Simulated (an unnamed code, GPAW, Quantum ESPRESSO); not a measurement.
## Effective band structure of Nb5W (W on 17 % of the Nb sites, one arrangement)

How much of the parent's band structure survives the second element in Nb5W (W on 17 % of the Nb sites, one arrangement)? Spin–orbit coupling is left out of the bands unless a step names it.

Method: DFT, PBE, plane-wave PAW, default files, scalar-relativistic, in the first sound run; inputs show where later runs differ, in the unnamed code, Quantum ESPRESSO 7.5 and GPAW 26.7.0.

Report form: the programs' logs are mostly left out.

The structure was built from a prototype and need not be the compound's stable phase.

## Step 1: The starting structure

It takes space group Cmmm (No. 65, orthorhombic). Conventional cell: a = 4.209 Å, b = 12.626 Å, c = 4.209 Å, α = 90.00°, β = 90.00°, γ = 90.00°. W has 12 Nb at 2.93 to 2.98 Å nearest. Nb has 2 W at 2.93 to 2.94 Å and 10 Nb at 2.93 to 3.06 Å nearest. Nearest to Nb lie 8 Nb at 2.93 to 2.97 Å and 4 W at 2.98 Å. Nearest to Nb lie 10 Nb at 2.97 to 3.03 Å and 2 W at 2.97 Å. It derives from Nb. How the cell was made: substitutional alloy; site: Nb; solute: W; fraction 0.1667; sites picked by the rule 'random', which a small cell need not show; lattice typed at the start. Farther neighbours are not listed.

Coordinates:

```cif
data_structure
_symmetry_space_group_name_H-M 'Cmmm'
_symmetry_Int_Tables_number 65
_cell_length_a 4.2088
_cell_length_b 12.6263
_cell_length_c 4.2088
_cell_angle_alpha 90.000
_cell_angle_beta 90.000
_cell_angle_gamma 90.000
_cell_volume 223.66
loop_
_atom_site_label
_atom_site_type_symbol
_atom_site_symmetry_multiplicity
_atom_site_Wyckoff_symbol
_atom_site_fract_x
_atom_site_fract_y
_atom_site_fract_z
_atom_site_occupancy
W1 W 2 c 0.00000 0.50000 0.50000 1
Nb1 Nb 4 j 0.50000 0.66203 0.50000 1
Nb2 Nb 2 a 0.50000 0.50000 0.00000 1
Nb3 Nb 4 i 0.00000 0.66547 0.00000 1
```

## Step 2: Effective bands

The supercell folds the bands of 12 small cells together. Projecting each state on the small cell's wave vectors undoes that and gives the initial-state part of what angle-resolved photoemission maps, without matrix elements.

input.yaml

```yaml
crystal:
  lattice:
    - [-4.20875, 0.0, 4.20875]
    - [-4.20875, 0.0, -4.20875]
    - [-2.104375, -6.313125, 0.0]
  atoms:
    - { symbol: W, position: [0.3333333333, 0.8333333333, 0.6666666667] }
    - { symbol: Nb, position: [0.1643933185, 0.6643933185, 0.3426020996] }
    - { symbol: Nb, position: [0.0022733482, 0.5022733482, -0.0092687662] }
    - { symbol: Nb, position: [0.3333333333, 0.3333333333, 0.6666666667] }
    - { symbol: Nb, position: [0.1661235982, 0.1661235982, 0.3357181119] }
    - { symbol: Nb, position: [0.0005430685, 0.0005430685, -0.0023847785] }
    - { symbol: Nb, position: [0.8333333333, 0.8333333333, 0.6666666667] }
    - { symbol: Nb, position: [0.6661235982, 0.6661235982, 0.3357181119] }
    - { symbol: Nb, position: [0.5005430685, 0.5005430685, -0.0023847785] }
    - { symbol: W, position: [0.8333333333, 0.3333333333, 0.6666666667] }
    - { symbol: Nb, position: [0.6643933185, 0.1643933185, 0.3426020996] }
    - { symbol: Nb, position: [0.5022733482, 0.0022733482, -0.0092687662] }
kpoints:
  mp_grid: { grid: [6, 6, 6] }
scf:
  occupations: { method: fermi_dirac, width: 0.05 }
  n_extra_bands: 14
hamiltonian:
  xc: pbe
  pseudopotentials: { kind: paw }
output:
  forces: true
  stress: true
  efg: { contact_densities: true }
  dos:
    projected: true
    de: 0.05
    e_range: [-30, 12]
    method: { smearing: { sigma: 0.1, scheme: gaussian } }
  eigenstates:
    kpoints:
      - [0.0, 0.0, 0.0]
      - [0.0, 0.0, -0.15]
      - [0.0, 0.0, -0.3]
      - [0.0, 0.0, -0.45]
      - [0.0, 0.0, 0.4]
      - [0.0, 0.0, 0.25]
      # [... 33 more points ...]
      - [-0.25, -0.25, 0.375]
      - [-0.125, -0.125, 0.4375]
    e_range: [-9.0, 4.0]
    unfold: { supercell_matrix: [[2, 0, -2], [0, -2, 0], [-1, 1, -2]] }
```

The run is started by

```sh
$ dft run input.yaml --threads 8 --pin off --max-ram 22528MiB --backend cpu --events-out ev --progress --plain --runs-dir out
```

Run time: 21 s. Hardware: 8 threads of Arm Neoverse V2, shared host; peak memory 1.8 GiB; 2.7 min of CPU time.

Numbers from this step:

* free energy: -66288.0271 eV
* energy at zero smearing: -66287.9490 eV
* smearing term TS: 0.1563 eV
* Fermi energy: 17.60 eV
* symmetry operations: 8
* pressure: -2.673 GPa
* zero of energy: Fermi level
* share of occupied states in no projected shell: 0.0131 of the occupied states in the window
* DOS at the Fermi level: 19.15 states/eV/cell

A(k,E), total over k along the path and E. Zero: Fermi level.

Ten even steps from '0' (0.00 eV⁻¹) to '9' (3.37 eV⁻¹), each cell a mean:
```
005411000200344000000022110010
015310000110013200121122200010
463220000130003764677512400000
950000000001022279613775210200
121000000002131321233122121000
002000000001433100011001225100
001200000002421000000000114100
000210000013200000000000141200
000020000232300000000000132200
000012002322020000000000112330
000023443320010000000001100134
000123323100001000001222000023
000211221000000000001111000002
001100000000001000002000000000
000000000000000100010000000000
002000000000000200020000000000
020000000000000120200000000000
310000000000000023100000000000
000000000000000000000000000000
000000000000000000000000000000
000000000000000000000000000000
000000000000000000000000000000
```
Columns: k along the path (Å⁻¹) from 0 to 6.70 (not evenly spaced); rows upwards: E (eV) from -8.7 to 1.43.

Peaks of A(k,E) at the labelled points: for each region the eleven nearest the zero at most, each over 6 % of that point's highest, and the highest may be left out; weight and spread sum the levels within three half widths or 0.3 eV, so near peaks share levels. Peaks of the spectral function:

| point | weight on | E (eV) | A (1/eV) | weight near the peak | rms spread of levels (eV) |
| --- | --- | --- | --- | --- | --- |
| Γ | total | -6.68 | 2.05 | 0.964 | 0 |
| Γ | total | -0.02 | 5.943 | 2.868 | 0.026 |
| X | total | -4.16 | 2.135 | 0.971 | 0.01 |
| X | total | -3.46 | 2.178 | 0.988 | 0.012 |
| U | total | -3.2 | 2.093 | 0.977 | 0.03 |
| U | total | -2.38 | 2.139 | 0.975 | 0.009 |
| U | total | 0.46 | 1.803 | 0.983 | 0.1 |
| K | total | -3.24 | 2.104 | 0.974 | 0.033 |
| K | total | -2.32 | 1.88 | 0.995 | 0.105 |
| K | total | 0.44 | 2.034 | 0.968 | 0.034 |
| K | total | 1.36 | 0.135 | 0.049 | 0.204 |
| L | total | -4.44 | 0.893 | 0.375 | 0 |
| L | total | -3.94 | 1.142 | 0.494 | 0 |
| L | total | -3.46 | 0.377 | 0.122 | 0.036 |
| L | total | -0.16 | 3.278 | 1.938 | 0.106 |
| L | total | 1.22 | 1.696 | 0.99 | 0.084 |
| W | total | -2.76 | 2.122 | 0.981 | 0.013 |
| W | total | -1.22 | 3.254 | 1.944 | 0.14 |

The DOS has structure finer than the step of the table below, so its rows give means over 2 eV, whole bins alone (the curve runs from -30.0 to 1.23 eV). Peaks (eV: height): total -2.8: 18.4, -2.0: 17.4, -0.5: 20.1, 0.3: 20.4; Nb 4d -2.0: 13.0, -1.1: 13.1, -0.5: 14.8, 0.3: 15.2; W 5d -2.8: 3.62, -2.0: 3.49, -0.5: 2.95, 0.0: 3.18; Nb 5s -5.8: 1.10, -4.4: 1.82, -3.6: 3.36, -0.1: 1.34; Nb 5p* -4.4: 0.151, -2.0: 0.427, 0.1: 0.729, 0.8: 0.806.

* holds the states left over by the projection beside any projected weight of its own, shared among the starred shells. The DOS by E, zero at the Fermi level; means over each step; values in states/eV/cell:

| E (eV) | total | Nb 4d | W 5d | Nb 5s | Nb 5p* | W 6s | W 6p* |
| --- | --- | --- | --- | --- | --- | --- | --- |
| -8 | 0 | 0 | 0 | 0 | 0 | 0 | 0 |
| -6 | 0.839 | 0.0523 | 0.00482 | 0.576 | 0.0196 | 0.184 | 0.00215 |
| -4 | 7.82 | 4.33 | 1.06 | 1.85 | 0.119 | 0.436 | 0.0196 |
| -2 | 13.9 | 10.4 | 2.47 | 0.656 | 0.286 | 0.0652 | 0.0521 |
| 0 | 16.6 | 12.2 | 2.53 | 0.930 | 0.633 | 0.154 | 0.120 |

This run's widths, added to any smearing of the DOS itself: Gaussian 0.1 eV, Lorentzian 0.1 eV plus 0.05 an eV of depth. Intensity against binding energy, zero at the Fermi level; values in % of the maximum within 13 eV:

| binding energy (eV) | 21.2 eV | 100 eV | 1486.7 eV | 9251.7 eV |
| --- | --- | --- | --- | --- |
| 0 | 50.6 | 51.6 | 51.2 | 52.1 |
| 2 | 83.1 | 85.4 | 84.4 | 83.4 |
| 4 | 24.2 | 28.6 | 27.0 | 40.8 |
| 6 | 1.23 | 3.08 | 2.48 | 9.47 |
| 8 | 0.356 | 0.440 | 0.412 | 0.702 |
| 10 | 0.184 | 0.213 | 0.203 | 0.299 |
| 12 | - | 0.129 | 0.123 | 0.172 |
| 14 | - | 0.0864 | 0.0830 | 0.113 |
| 16 | - | 0.0622 | 0.0599 | 0.0799 |
| 18 | - | 0.0469 | 0.0453 | 0.0597 |
| 20 | - | 0.0367 | 0.0354 | 0.0463 |
| 22 | - | 0.0295 | 0.0285 | 0.0370 |
| 24 | - | 0.0242 | 0.0234 | 0.0302 |
| 26 | - | 0.0203 | 0.0196 | 0.0252 |
| 28 | - | 0.0172 | 0.0166 | 0.0213 |

Maxima picked by a test of local sharpness, so broad peaks and shoulders can be missing; peaks within 0.45 eV of a curve's cut are left out. Valence peaks, by row:

| photon energy (eV) | binding energy (eV) | height (% of the maximum within 13 eV) | main shell | its share (%) |
| --- | --- | --- | --- | --- |
| 21.2 | 2.8 | 86.86 | Nb 4d | 76.96 |
| 21.2 | 1.95 | 86.17 | Nb 4d | 78.55 |
| 21.2 | 1.05 | 88.39 | Nb 4d | 82.36 |
| 21.2 | 0.5 | 100 | Nb 4d | 81.6 |
| 100 | 2.8 | 93.65 | Nb 4d | 50.44 |
| 100 | 1.95 | 88.43 | Nb 4d | 54.08 |
| 100 | 1 | 87.32 | Nb 4d | 58.64 |
| 100 | 0.5 | 100 | Nb 4d | 57.65 |
| 1487 | 2.8 | 90.85 | Nb 4d | 60.22 |
| 1487 | 1.95 | 87.43 | Nb 4d | 63.36 |
| 1487 | 1 | 87.65 | Nb 4d | 67.67 |
| 1487 | 0.5 | 100 | Nb 4d | 66.78 |
| 9252 | 4.35 | 35.73 | W 6s | 36.77 |
| 9252 | 3.15 | 96.79 | W 5d | 58.91 |
| 9252 | 2.8 | 100 | W 5d | 64.79 |
| 9252 | 1.95 | 86 | W 5d | 69.56 |
| 9252 | 0.95 | 84.46 | W 5d | 60.52 |
| 9252 | 0.5 | 98.25 | W 5d | 60.41 |

Shapes are the site's partial DOS without matrix elements, which overweights lines from ligand s bands. The intensity by emission energy less the core level's binding energy, zero at the Fermi level; read off at these points; values in % of the unpolarised maximum:

| emission energy less the core level's binding energy (eV) | W L-beta5 | Nb L-beta2 |
| --- | --- | --- |
| -29.0 | 1.04 | 0.209 |
| -28.0 | 1.12 | 0.225 |
| -27.0 | 1.21 | 0.244 |
| -26.0 | 1.31 | 0.265 |
| -25.0 | 1.43 | 0.288 |
| -24.0 | 1.56 | 0.315 |
| -23.0 | 1.71 | 0.346 |
| -22.0 | 1.89 | 0.382 |
| -21.0 | 2.09 | 0.423 |
| -20.0 | 2.32 | 0.472 |
| -19.0 | 2.60 | 0.529 |
| -18.0 | 2.93 | 0.598 |
| -17.0 | 3.33 | 0.682 |
| -16.0 | 3.82 | 0.784 |
| -15.0 | 4.42 | 0.911 |
| -14.0 | 5.17 | 1.07 |
| -13.0 | 6.12 | 1.28 |
| -12.0 | 7.36 | 1.56 |
| -11.0 | 9.02 | 1.94 |
| -10.0 | 11.3 | 2.48 |
| -9.0 | 14.5 | 3.29 |
| -8.0 | 19.2 | 4.60 |
| -7.0 | 26.3 | 6.95 |
| -6.0 | 37.1 | 11.8 |
| -5.0 | 53.3 | 23.7 |
| -4.0 | 74.0 | 51.1 |
| -3.0 | 92.5 | 85.3 |
| -2.0 | 100.0 | 98.5 |
| -1.5 | 98.5 | 100.0 |
| -1.0 | 93.7 | 98.2 |
| 0.0 | 76.3 | 66.6 |
| 1.0 | 55.3 | 26.4 |

Window up to 1.2 eV. Shell moments, by row:

| element | shell | occupied states an atom | centre of occupied part (eV) | rms width of occupied part (eV) | centre up to the window's top (eV) | rms width up to the window's top (eV) |
| --- | --- | --- | --- | --- | --- | --- |
| W | 6s | 0.7811 | -3.917 | 1.643 | -3.554 | 1.996 |
| W | 6p* | 0.1284 | -1.6 | 1.294 | -0.7522 | 1.5 |
| W | 5d | 4.818 | -1.963 | 1.142 | -1.35 | 1.484 |
| Nb | 5s | 0.724 | -3.325 | 1.639 | -2.888 | 1.973 |
| Nb | 5p* | 0.1437 | -1.723 | 1.49 | -0.8753 | 1.651 |
| Nb | 4d | 4.186 | -1.882 | 1.187 | -1.229 | 1.503 |

Shapes are the site's partial DOS without matrix elements, which overweights lines from ligand s bands. Emission peaks, by row:

| line | energy (eV) | height (%) |
| --- | --- | --- |
| W L-beta5 | -1.95 | 100 |
| Nb L-beta2 | -1.45 | 100 |

Recipe: projected DOS times atomic cross section and asymmetry factor (linear light, 54.7° from the polarisation), occupied states only, Fermi edge at 20 K, a Lorentzian width of 0.1 eV growing by 0.05 eV per eV of binding energy, and a resolution of 0.1 eV. Curves are cut 10 eV under the photon energy, above any shell that the free atom's threshold puts out of reach, or at the lower edge of the window: 11.2 eV at 21.2 eV, 30 eV at 100 eV, 30 eV at 1486.7 eV and 30 eV at 9251.7 eV. A star in tables and legends marks shells that hold the states left over by the projection (1.3 % of the filled ones), a stand-in for orbitals that the files don't project on. Matrix elements of the solid and inelastic losses aren't modelled, nor non-dipole terms, which matter above 3 keV.

Share of each shell in the spectrum's area (%), by photon energy:

| shell | 21.2 eV | 100 eV | 1486.7 eV | 9251.7 eV |
| --- | --- | --- | --- | --- |
| W 6s | 0.0 | 0.8 | 0.9 | 6.7 |
| W 5d | 20.1 | 40.2 | 32.5 | 55.2 |
| Nb 5s | 0.1 | 5.5 | 3.4 | 17.0 |
| Nb 4d | 79.8 | 53.2 | 62.9 | 20.4 |

States with weight above 0.08 nearest the zero at Γ of the zone, within the window kept, -6.7 to 1.4 eV (levels that the program groups as degenerate share a row):

| E (eV) | weight, total |
| --- | --- |
| -6.68 | 0.96 |
| -0.05 | 0.90 |
| -0.01 | 0.98 |
| 0.01 | 0.99 |

States with weight above 0.08 nearest the zero at X of the zone, within the window kept, -6.7 to 1.4 eV (levels that the program groups as degenerate share a row):

| E (eV) | weight, total |
| --- | --- |
| -4.19 | 0.24 |
| -4.17 | 0.73 |
| -3.46 | 0.98 |

States with weight above 0.08 nearest the zero at U of the zone, within the window kept, -6.7 to 1.4 eV (levels that the program groups as degenerate share a row):

| E (eV) | weight, total |
| --- | --- |
| -3.24 | 0.19 |
| -3.20 | 0.77 |
| -2.38 | 0.97 |
| 0.21 | 0.18 |
| 0.47 | 0.78 |

States with weight above 0.08 nearest the zero at K of the zone, within the window kept, -6.7 to 1.4 eV (levels that the program groups as degenerate share a row):

| E (eV) | weight, total |
| --- | --- |
| -3.23 | 0.96 |
| -2.58 | 0.18 |
| -2.31 | 0.82 |
| 0.43 | 0.94 |

The largest force component on a free atom is 0.031 eV/Å, a little over the usual target of 0.03 eV/Å. At the Fermi level the DOS is 19.15 states/eV a cell, and on the broadened curves Nb 4d holds 72 % of the total there.

## Step 3: With r²SCAN

This step: DFT, r2SCAN, plane-wave PAW, default files, scalar-relativistic (unnamed code).

The run is repeated with r²SCAN on the same cell, to see how much the levels hang on the functional.

input.yaml, as its differences from that of step 2:

```diff
@@ -24,3 +24,3 @@
 hamiltonian:
-  xc: pbe
+  xc: r2scan
   pseudopotentials: { kind: paw }
@@ -29,8 +29,2 @@
   stress: true
-  efg: { contact_densities: true }
-  dos:
-    projected: true
-    de: 0.05
-    e_range: [-30, 12]
-    method: { smearing: { sigma: 0.1, scheme: gaussian } }
   eigenstates:
```

Run time: 37 s. Hardware: 8 threads; peak memory 2.5 GiB.

This step gave:

```yaml
free_energy: -66426.1532 eV
energy_at_zero_smearing: -66426.0834 eV
smearing_term_ts: 0.1394 eV
fermi_energy: 17.58 eV
pressure: -3.750 GPa
```

A(k,E), total over k along the path and E. Zero: Fermi level.

Values in eV⁻¹, 12 rows by 16 columns, each cell a mean:
```
0.12 1.64 0.49 0.03 0.29 0.18 0.36 1.08 0.27 0.12 0.26 0.41 0.82 0.37 0.13 0.29
2.69 0.75 0.43 0.02 0.03 0.75 0.09 0.76 2.18 2.75 1.97 2.34 1.55 0.30 0.21 0.03
0.52 0.44 0.03 0.01 0.02 0.22 0.65 0.52 0.84 0.46 1.02 0.58 0.80 0.79 0.35 0.01
0.04 0.51 0.05 0.02 0.03 0.08 1.29 0.97 0.08 0.04 0.10 0.06 0.21 0.84 1.09 0.03
0.02 0.21 0.60 0.04 0.06 0.97 1.06 0.11 0.02 0.02 0.03 0.04 0.03 0.99 0.62 0.05
0.02 0.04 0.56 0.64 0.98 1.07 0.33 0.30 0.02 0.02 0.04 0.06 0.26 0.52 0.92 0.78
0.04 0.15 0.93 1.40 1.13 0.16 0.03 0.40 0.07 0.04 0.15 0.59 0.60 0.07 0.12 1.27
0.03 0.50 0.15 0.17 0.08 0.03 0.03 0.35 0.03 0.01 0.32 0.47 0.28 0.03 0.02 0.12
0.03 0.22 0.01 0.02 0.03 0.01 0.01 0.08 0.36 0.03 0.44 0.02 0.01 0.01 0.01 0.03
0.68 0.27 0.02 0.02 0.01 0.00 0.00 0.01 0.62 0.68 0.21 0.01 0.01 0.00 0.00 0.01
0.38 0.01 0.01 0.00 0.00 0.00 0.00 0.00 0.07 0.38 0.01 0.00 0.00 0.00 0.00 0.00
0.02 0.01 0.00 0.00 0.00 0.00 0.00 0.00 0.01 0.02 0.01 0.00 0.00 0.00 0.00 0.00
```
Columns: k along the path (Å⁻¹) from 0 to 6.70 (not evenly spaced); rows upwards: E (eV) from -8.7 to 1.43.

Peaks of A(k,E) at the labelled points: for each region the eleven nearest the zero at most, each over 6 % of that point's highest, and the highest may be left out; weight and spread sum the levels within three half widths or 0.3 eV, so near peaks share levels. Peaks of the spectral function:

| point | weight on | E (eV) | A (1/eV) | weight near the peak | rms spread of levels (eV) |
| --- | --- | --- | --- | --- | --- |
| Γ | total | -7.1 | 3.836 | 0.965 | 0 |
| Γ | total | 0 | 9.513 | 2.818 | 0.037 |
| Γ | total | 0.38 | 0.972 | 0.132 | 0.043 |
| X | total | -4.36 | 3.898 | 0.971 | 0.001 |
| X | total | -3.68 | 3.963 | 0.987 | 0.01 |
| U | total | -3.36 | 3.812 | 0.977 | 0.031 |
| U | total | -2.56 | 3.89 | 0.974 | 0.009 |
| U | total | 0.24 | 2.054 | 0.987 | 0.104 |
| U | total | 0.44 | 2.349 | 0.984 | 0.102 |
| K | total | -3.38 | 3.847 | 0.963 | 0.012 |
| K | total | -2.7 | 1.352 | 0.994 | 0.108 |
| K | total | -2.46 | 3.023 | 0.994 | 0.108 |
| K | total | 0.36 | 3.774 | 0.958 | 0.015 |
| L | total | -4.7 | 1.517 | 0.372 | 0 |
| L | total | -4.16 | 2.012 | 0.494 | 0 |
| L | total | -3.66 | 0.555 | 0.126 | 0.039 |
| L | total | -0.26 | 2.655 | 1.891 | 0.112 |
| L | total | -0.08 | 4.77 | 1.864 | 0.1 |
| L | total | 1.02 | 2.387 | 0.989 | 0.085 |
| L | total | 1.18 | 2.339 | 0.989 | 0.085 |
| W | total | -2.9 | 3.91 | 0.98 | 0 |
| W | total | -1.74 | 1.266 | 0.258 | 0.043 |
| W | total | -1.38 | 4.665 | 1.704 | 0.068 |
| W | total | -1.28 | 4.06 | 1.704 | 0.068 |

Levels are drawn here with a half width of 0.08 eV, so heights of A(k,E) don't compare between steps with other widths.

## Step 4: Quantum ESPRESSO: self-consistent run

This step: DFT, PBE, plane waves, ultrasoft GBRV pseudopotentials, scalar-relativistic (Quantum ESPRESSO 7.5).

The main run's cell is run in Quantum ESPRESSO, with other potentials, to see which digits hang on the program.

scf.in

```
&control
  calculation = 'scf'
  prefix = 'pes'
  outdir = './tmp'
  pseudo_dir = './pp'
  tprnfor = .true.
  tstress = .true.
/
&system
  ibrav = 0
  nat = 12
  ntyp = 2
  ecutwfc = 40.0
  ecutrho = 200.0
  occupations = 'smearing'
  nbnd = 93
  smearing = 'fd'
  degauss = 0.00367
/
&electrons
  conv_thr = 7.2e-08
  mixing_beta = 0.5
  electron_maxstep = 120
/
ATOMIC_SPECIES
W 183.8400 w_pbe_v1.2.uspp.F.UPF
Nb 92.9064 nb_pbe_v1.uspp.F.UPF
CELL_PARAMETERS angstrom
 -4.208750000 0.000000000 4.208750000
 -4.208750000 0.000000000 -4.208750000
 -2.104375000 -6.313125000 0.000000000
ATOMIC_POSITIONS crystal
W 0.333333333 0.833333333 0.666666667
Nb 0.164393318 0.664393319 0.342602100
Nb 0.002273348 0.502273348 -0.009268766
Nb 0.333333333 0.333333333 0.666666667
Nb 0.166123598 0.166123598 0.335718112
Nb 0.000543069 0.000543069 -0.002384778
Nb 0.833333333 0.833333333 0.666666667
Nb 0.666123598 0.666123598 0.335718112
Nb 0.500543068 0.500543068 -0.002384778
W 0.833333333 0.333333333 0.666666667
Nb 0.664393319 0.164393318 0.342602100
Nb 0.502273348 0.002273348 -0.009268766
K_POINTS automatic
6 6 6 0 0 0
```

The run is started by

```sh
$ OMP_NUM_THREADS=1 mpirun -n 8 pw.x -nk 8 -in scf.in > scf.out
```

Numbers from this step:

* free energy: -20371.4508 eV
* Fermi energy: 17.76 eV
* pressure: -3.496 GPa

The run ends at a pressure of -3.50 GPa, with forces up to 0.032 eV/Å.

## Step 5: Projected DOS and spectra

projwfc.x splits the states by atom and shell, which the spectra need, since each shell has its own cross section.

projwfc.in

```
&projwfc
  prefix = 'pes'
  outdir = './tmp'
  filpdos = 'pes'
  ngauss = 0
  degauss = 0.00735
  DeltaE = 0.05
  Emin = -12.24
  Emax = 29.76
/
```

The run is started by

```sh
$ OMP_NUM_THREADS=1 mpirun -n 8 projwfc.x -in projwfc.in > projwfc.out
```

Numbers from this step:

```yaml
share_of_occupied_states_in_no_projected_shell: 0.0018 of the occupied states in the window
dos_at_the_fermi_level: 19.11 states/eV/cell
```

The DOS has structure finer than the step of the table below, so its rows give means over 1 eV, whole bins alone (the curve runs from -30.0 to 1.23 eV). Peaks (eV: height): total -2.8: 18.4, -2.0: 17.6, -0.5: 20.1, 0.3: 20.4; Nb 4d -2.8: 12.4, -1.1: 12.5, -0.5: 14.0, 0.4: 14.8; W 5d -2.8: 3.5, -2.0: 3.34, -0.5: 2.83, 0.3: 3.12; Nb 5p -4.4: 1.76, -3.6: 1.91, -0.5: 2.21, 0.8: 1.49; Nb 5s -5.8: 0.707, -4.4: 0.880, -3.6: 1.86, -0.2: 0.356.

The DOS by E, zero at the Fermi level; means over each step; values in states/eV/cell:

| E (eV) | total | Nb 4d | W 5d | Nb 5p | Nb 5s | W 6p | W 6s |
| --- | --- | --- | --- | --- | --- | --- | --- |
| -8 | 0 | 0 | 0 | 0 | 0 | 0 | 0 |
| -7 | 0.0517 | 6.1e-4 | 2.5e-5 | 0.00462 | 0.0371 | 5.8e-4 | 0.00868 |
| -6 | 0.861 | 0.0256 | 0.00218 | 0.238 | 0.433 | 0.0282 | 0.134 |
| -5 | 1.94 | 0.289 | 0.0239 | 0.701 | 0.550 | 0.0890 | 0.288 |
| -4 | 6.89 | 3.33 | 0.729 | 1.26 | 1.03 | 0.220 | 0.314 |
| -3 | 15.6 | 9.93 | 2.76 | 1.32 | 1.10 | 0.368 | 0.0877 |
| -2 | 13.1 | 9.37 | 2.25 | 0.902 | 0.189 | 0.310 | 0.0218 |
| -1 | 14.7 | 10.5 | 2.16 | 1.40 | 0.175 | 0.380 | 0.0420 |
| 0 | 18.6 | 13.1 | 2.76 | 1.91 | 0.267 | 0.543 | 0.0464 |

(Part 1 of 2 ends here.)

[Logs are printed without paths, hosts, clocks, repeated set-up lines and the standing remarks that a program may print on its own settings, such as how far it seeks lower states.]

[Hosts, paths, dates, database ids (printed as entryN), source tags and the programs' standing remarks are cut or masked in the printed files.]

[Maps of the electrostatic potential energy from the unnamed code leave out the sawtooth potential of an applied field or a dipole correction, so their vacuum need not be flat; work functions include it.]
